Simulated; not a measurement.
# Honeycomb InAs monolayer in a perpendicular field, part 3 of 3

Aim: how the honeycomb InAs monolayer screens a field along its normal, and what the field does to its bands. A positive field points along +c.

Plane-wave DFT, PBE-D3(BJ), built-in PAW.

So far, gap along the path (eV): step 3 (atoms held, field 0) 0.857; step 4 (field 0.1 V/Å) 0.847.

### 5. Atoms held, field -0.1 V/Å

File input.yaml:

```yaml
crystal:
  lattice:
    - [4.3363709668, 0.0, 0.0]
    - [-2.1681854834, 3.7554074175, 0.0]
    - [0.0, 0.0, 18.6678580674]
  atoms:
    - { symbol: As, position: [0.6666666667, 0.3333333333, 0.4821120863] }
    - { symbol: In, position: [0.3333333333, 0.6666666667, 0.5178879137] }
kpoints:
  mp_grid: { grid: [12, 12, 1] }
  band_path:
    path: [[0, 0, 0], [0.5, 0, 0], [0.33333333, 0.33333333, 0], [0, 0, 0]]
    npoints: 16
hamiltonian:
  xc: pbe
  dispersion: d3bj
scf:
  occupations: { method: fermi_dirac, width: 0.02585 }
  convergence: { dr2_threshold: 1.0e-10 }
efield:
  axis: 3
  dipole_correction: true
  ramp_position: 0.97
  ramp_width: 0.06
  amplitude: -0.1
output:
  write_potential: true
  write_density: true
  volumetric_format: npy
```

The run is started by

```
$ dft run input.yaml --threads 2 --pin off --max-ram 3072MiB --backend cpu --events-out ev --progress --plain --runs-dir out
```

Numbers of over 12 decimals in the logs are rounded to 6 here.

Output:

```text
[...]
Crystal: 2 atoms, lattice volume = 304.003 Å³
Basis set: ecut = 420 eV, 5985 PW (Γ)
Bands: 18, of which v1, the nominal top of the filled ones, is band 14 counted from 1 (13 counted from 0)
Symmetry: 6 space group operations
[...]
k-points: 19 of 144 (time reversal used)
[...]
--- Band table (eV; the first three rows and the last of 19) ---
  k-point 0: bands = [... 10 lower, -13.1575, -5.0475, -2.7598, -2.7598, -1.8939, 0.3414, 1.6659, 2.2405]
  k-point 1: bands = [... 10 lower, -13.1041, -5.1053, -3.3743, -2.8724, -1.2747, 0.4209, 1.7229, 2.0688]
  k-point 2: bands = [... 10 lower, -12.9495, -5.4636, -3.8985, -3.1475, -0.6689, 0.5735, 1.7693, 2.1071]
  k-point 18: bands = [... 10 lower, -11.9038, -7.7668, -5.3287, -2.7976, -0.9899, 2.3026, 2.9865, 3.4022]
[key lines of the parts left out:]
SCF converged after 10 iterations
Free energy (F): -10453.924338 eV
Fermi energy:    -2.314467 eV
Dipole field:    D = 0.033240 V/Å  (p = 0.055844 e·Å, saw-weighted, corrected)
```

Elapsed: 12 s, on 2 threads of Arm Neoverse V1, shared host; peak memory 0.48 GiB.

The dipole is 0.0558 e·Å, -0.0306 e·Å from its value without field, and the gap 0.866 eV.

### 6. Response, atoms held

This step: plane-wave DFT, PBE-D3(BJ), built-in PAW; response to a field along the normal, atoms held.

The dipoles give the slope, and the difference of two potentials shows where the field is screened.

Numbers from this step:

| Property | Result |
| --- | --- |
| equivalent conductor thickness p/(ε₀AE) | 3.398 Å |
| distance between the outer atoms | 0.6679 Å |

The dipole of the cell by applied field:

```
applied field (V/Å)  dipole of the cell (e·Å)
            -0.1000                    0.0558
             0.0000                    0.0865
             0.1000                     0.117
```

Local field over the applied field, running mean. From the potentials at -0.1 and 0.1 V/Å; running mean over 2.5 Å. Table of local field over applied field by z:

```
z (Å)  local field over applied field
  4.5                           0.998
  5.0                           0.993
  5.5                           0.981
  6.0                           0.949
  6.5                           0.879
  7.0                           0.751
  7.5                           0.576
  8.0                           0.399
  8.5                           0.239
  9.0                           0.115
  9.5                          0.0832
 10.0                           0.160
 10.5                           0.299
 11.0                           0.468
 11.5                           0.654
 12.0                           0.812
 12.5                           0.912
 13.0                           0.963
 13.5                           0.985
 14.0                           0.994
 14.5                           0.998
```

Electrons, planar mean, per unit field. Table of induced electron density by z:

```
z (Å)  induced electron density (e/Å³ per V/Å)
 4.03                                   3.3e-6
 4.33                                   6.7e-6
 4.63                                   1.3e-5
 4.93                                   2.6e-5
 5.23                                   5.0e-5
 5.53                                   9.5e-5
 5.82                                   1.8e-4
 5.97                                   2.4e-4
 6.27                                   4.2e-4
 6.57                                   7.2e-4
 6.87                                  0.00120
 7.17                                  0.00190
 7.47                                  0.00278
 7.77                                  0.00354
 8.06                                  0.00360
 8.36                                  0.00231
 8.66                                   6.1e-4
 8.96                                  -3.5e-5
 9.26                                  -5.5e-5
 9.41                                   3.0e-4
 9.71                                   6.3e-4
10.01                                  -5.0e-4
10.30                                 -0.00218
10.60                                 -0.00346
10.90                                 -0.00357
11.20                                 -0.00295
11.50                                 -0.00213
11.80                                 -0.00141
12.10                                  -8.9e-4
12.40                                  -5.4e-4
12.69                                  -3.2e-4
12.84                                  -2.5e-4
13.14                                  -1.4e-4
13.44                                  -8.0e-5
13.74                                  -4.4e-5
14.04                                  -2.4e-5
14.34                                  -1.3e-5
14.64                                  -6.7e-6
```

The smaller of the gaps on the path and on the k-mesh, counted as 0 under 0.03 eV. Gap against applied field:

```
applied field (V/Å)  gap (eV)
            -0.1000     0.866
             0.0000     0.857
             0.1000     0.847
```

By hand: between -0.1 and 0.1 V/Å the dipole changes by 0.06116 e·Å, a slope of 0.3058 e·Å²/V. A perfect conductor of thickness t has p = ε₀AEt, so t = 180.95 × 0.3058 / 16.285 = 3.40 Å (e/ε₀ = 180.95 V·Å, A in Å²).

The induced dipole is that of a conductor 3.40 Å thick.

### 7. What came out

* gap without field: 0.857 eV
* ionisation energy, upper face: 4.52 eV
* electron affinity, upper face: 3.67 eV
* step between the vacuum levels: -0.961 eV
* equivalent conductor thickness, atoms held: 3.40 Å

The induced dipole equals that of a perfect conductor 3.40 Å thick, while the outer atoms lie 0.67 Å apart; an out-of-plane ε follows only once a thickness t is chosen, by 1 − 1/ε = 3.40 Å / t. The two faces differ: the vacuum level above lies 0.96 eV lower than the one below. The gap stays within 0.01 eV of 0.86 eV over the fields run, up to 0.1 V/Å in size. Semilocal functionals give gaps that are too small, and excitons are not included. Spin-orbit coupling is left out, which matters for the bands of elements this heavy.

[Logs are printed without paths, hosts, clocks, repeated set-up lines and the standing remarks that a program may print on its own settings, such as how far it seeks lower states.]

[Hosts, paths, dates, database ids (printed as entryN), source tags and the programs' standing remarks are cut or masked in the printed files.]

[Maps of the electrostatic potential energy from the program leave out the sawtooth potential of an applied field or a dipole correction, so their vacuum need not be flat; planar profiles and work functions include it.]
